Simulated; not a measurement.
# What other settings do to the phonons of PbC (model cell, started as zinc blende)

Wanted: the effect of changed and faulty phonon settings on PbC (model cell, started as zinc blende).

Calculated with an electronic-structure code; DFT PBEsol, scalar-relativistic, plane waves, PAW.

This is a report of a sequence of runs, with most program output left out.

The structure was built from a prototype and need not be the compound's stable phase.

**1. The starting structure**

It takes space group F-43m (No. 216, cubic). Conventional cell: a = 5.273 Å, b = 5.273 Å, c = 5.273 Å, α = 90.00°, β = 90.00°, γ = 90.00°. Nearest to Pb lie 4 C at 2.28 Å. C has 4 Pb at 2.28 Å nearest. Farther neighbours are not listed.

**2. Response at finite wavevector**

The cell comes from relaxations at this level that are not shown. Stability and thermal properties need the whole zone. Linear response on a 4×4×4 q mesh gives force constants as far as a supercell of that size would.

Contents of input.yaml:

```yaml
crystal:
  lattice:
    - [0.0, 2.6365247376, 2.6365247376]
    - [2.6365247376, 0.0, 2.6365247376]
    - [2.6365247376, 2.6365247376, 0.0]
  atoms:
    - { symbol: Pb, position: [0.0, 0.0, 0.0] }
    - { symbol: C, position: [0.25, 0.25, 0.25] }
kpoints:
  mp_grid: { grid: [12, 12, 12] }
hamiltonian:
  xc: pbesol
scf:
  occupations: { method: methfessel_paxton, width: 0.15 }
output:
  eigenvalues: true
phonons:
  method: dfpt
  qmesh: [4, 4, 4]
  temperatures: { t_max: 1000, t_step: 50 }
  qpath:
    path:
      - [[0.0, 0.0, 0.0], [-0.5, -0.5, 0.0], [-0.375, -0.375, 0.25]]
      - [[-0.375, 0.0, 0.375], [0.0, 0.0, 0.0], [0.0, 0.0, 0.5], [-0.5, -0.25, 0.25], [-0.5, -0.5, 0.0]]
    npoints: 10
```

The run is started by

```sh
dft run input.yaml --threads 4 --pin off --max-ram 7168MiB --backend cpu --events-out ev --progress --plain --runs-dir out
```

The job ended after 2.9 min (4 threads of Arm Neoverse V2, shared host; peak memory 2 GiB).

Numbers from this step:

| Quantity | Value |
| --- | --- |
| volume per atom | 18.33 Å³ |
| gap on the k-mesh | 0 eV |
| sum-rule residual before enforcement | 2.33e-5 eV/Å² |
| lowest frequency on the path | 0 cm⁻¹ |
| point group | -43m |
| highest frequency on the path or at a solved wavevector | 558.6 cm⁻¹ |
| mean frequency | 306.8 cm⁻¹ |
| Debye temperature (second moment) | 692 K |
| logarithmic mean frequency | 217.4 cm⁻¹ |
| highest optical mode at the zone centre (no LO-TO term) | 469.0 cm⁻¹ |
| lowest optical zone-centre mode | 469.0 cm⁻¹ |
| lowest mode on the q mesh (acoustic modes at Γ apart) | 48.05 cm⁻¹ |
| zero-point energy per atom | 57.06 meV |
| heat capacity at 300 K | 19.89 J/(mol atoms K) |
| vibrational entropy at 300 K | 26.79 J/(mol atoms K) |
| edges of the widest gap between branches, on path and mesh | 167, 469 cm⁻¹ |

Frequencies (cm⁻¹) solved at each irreducible wavevector; negative means imaginary. Frequencies by wavevector, by row:

```tsv
q in reciprocal lattice units	star	mode 1	mode 2	mode 3	mode 4	mode 5	mode 6
0 0 0	1	0	0	0	469	469	469
0 0 0.25	8	48	48	115.1	485.2	485.2	544.5
0 0 -0.5	4	61.6	61.6	162.9	489.5	489.5	544.5
0 0.25 0.25	6	66.8	66.8	114.1	496.7	496.7	547
0 0.25 -0.5	24	76.2	97.4	146	501.2	505.9	552.6
0 0.25 -0.25	12	67.3	97.9	133.4	495.1	505	553.2
0 -0.5 -0.5	3	82.9	82.9	167	506.2	506.2	545.9
0.25 -0.5 -0.25	6	92.3	111.4	141.6	502.2	515.5	556.5
```

Symmetry leaves 8 wavevectors to solve. The lowest mode among them, the acoustic zeros apart, lies at q = (0, 0, 0.25) and is real, 48.0 cm⁻¹.

**3. Test: SCF threshold 1e-07 eV**

The change under test: SCF threshold 1e-07 eV. Left out, the threshold of a response run is 1e-10 eV or tighter, since second derivatives need a tighter ground state than energies do; the typed value is looser. Against the base run the input also has a 2×2×2 q mesh.

input.yaml: that of step 2 with these lines changed.

```diff
@@ -14,2 +14,3 @@
   occupations: { method: methfessel_paxton, width: 0.15 }
+  convergence: { dr2_threshold: 1.0e-07 }
 output:
@@ -18,3 +19,3 @@
   method: dfpt
-  qmesh: [4, 4, 4]
+  qmesh: [2, 2, 2]
   temperatures: { t_max: 1000, t_step: 50 }
```

Run time: 35 s. Hardware: 4 threads; peak memory 0.81 GiB; 2.2 min of CPU time.

This step gave:

- sum-rule residual before enforcement: 0.003200 eV/Å²
- highest frequency on the path or at a solved wavevector: 545.9 cm⁻¹
- mean frequency: 303.1 cm⁻¹
- Debye temperature (second moment): 681 K
- logarithmic mean frequency: 215.2 cm⁻¹
- lowest mode on the q mesh (acoustic modes at Γ apart): 61.57 cm⁻¹
- zero-point energy per atom: 56.36 meV
- heat capacity at 300 K: 20.00 J/(mol atoms K)
- vibrational entropy at 300 K: 26.98 J/(mol atoms K)

Frequencies (cm⁻¹) solved at each irreducible wavevector; negative means imaginary. Frequencies by wavevector, by row:

```tsv
q in reciprocal lattice units	star	mode 1	mode 2	mode 3	mode 4	mode 5	mode 6
0 0 0	1	0	0	0	469	469	469
0 0 -0.5	4	61.6	61.6	162.9	489.5	489.5	544.4
0 -0.5 -0.5	3	82.9	82.9	167	506.2	506.2	545.9
```

Patterns of degenerate modes are one choice out of their space. The modes at Γ (shares of kinetic energy by element, %):

```tsv
mode	frequency (cm⁻¹)	symmetry	Pb %	C %
1	0.0	acoustic	95	5
2	0.0	acoustic	95	5
3	0.0	acoustic	95	5
4	469.0	T2	5	95
5	469.0	T2	5	95
6	469.0	T2	5	95
```

Displacements in mode 5 (469.0 cm⁻¹), the largest set to 1:
```
Pb1  0.00 -0.06 -0.04
C2   0.00  1.00  0.66
```

With SCF threshold 1e-07 eV the modes at Γ move by less than 0.1 cm⁻¹.

**4. Test: field response on**

The change under test: field response on. The response to a static field needs a gap. Against the base run the input also has no q mesh and a cap on SCF iterations.

input.yaml, the sections that differ from step 3:

```yaml
scf:
  occupations: { method: methfessel_paxton, width: 0.15 }
  max_iter: 80
phonons:
  method: dfpt
  dielectric: true
  rigid_motions: translations
# crystal, kpoints, hamiltonian, output: as in step 3
```

Run time: 4.4 s. Hardware: 4 threads; peak memory 0.45 GiB.

The run ended with an error after its SCF cycle had converged; no result of it is taken.

The fault put into the input: a field response asked of a metal.

**5. What came out**

```json
{
 "highest optical mode at the zone centre (no LO-TO term), base": "469 cm⁻¹",
 "lowest optical zone-centre mode, base": "469 cm⁻¹",
 "highest optical mode at the zone centre (no LO-TO term), SCF threshold 1e-07 eV": "469 cm⁻¹",
 "lowest optical zone-centre mode, SCF threshold 1e-07 eV": "469 cm⁻¹"
}
```

With SCF threshold 1e-07 eV the modes at Γ move by less than 0.1 cm⁻¹. With field response on the run ended with an error: a field response asked of a metal. With no gap, or one that is small against the smearing, the frequencies hang on the k mesh and the smearing, most of all near Kohn anomalies. Spin-orbit coupling is left out, which can matter for the heavy elements here. The starting cell was built on a prototype and not taken from a measurement, so the phase need not exist. These are harmonic frequencies at zero temperature: anharmonic shifts, linewidths and thermal expansion are left out.

[Logs are printed without paths, hosts, clocks, repeated set-up lines and the standing remarks that a program may print on its own settings, such as how far it seeks lower states.]

[Hosts, paths, dates, database ids (printed as entryN), source tags and the programs' standing remarks are cut or masked in the printed files.]
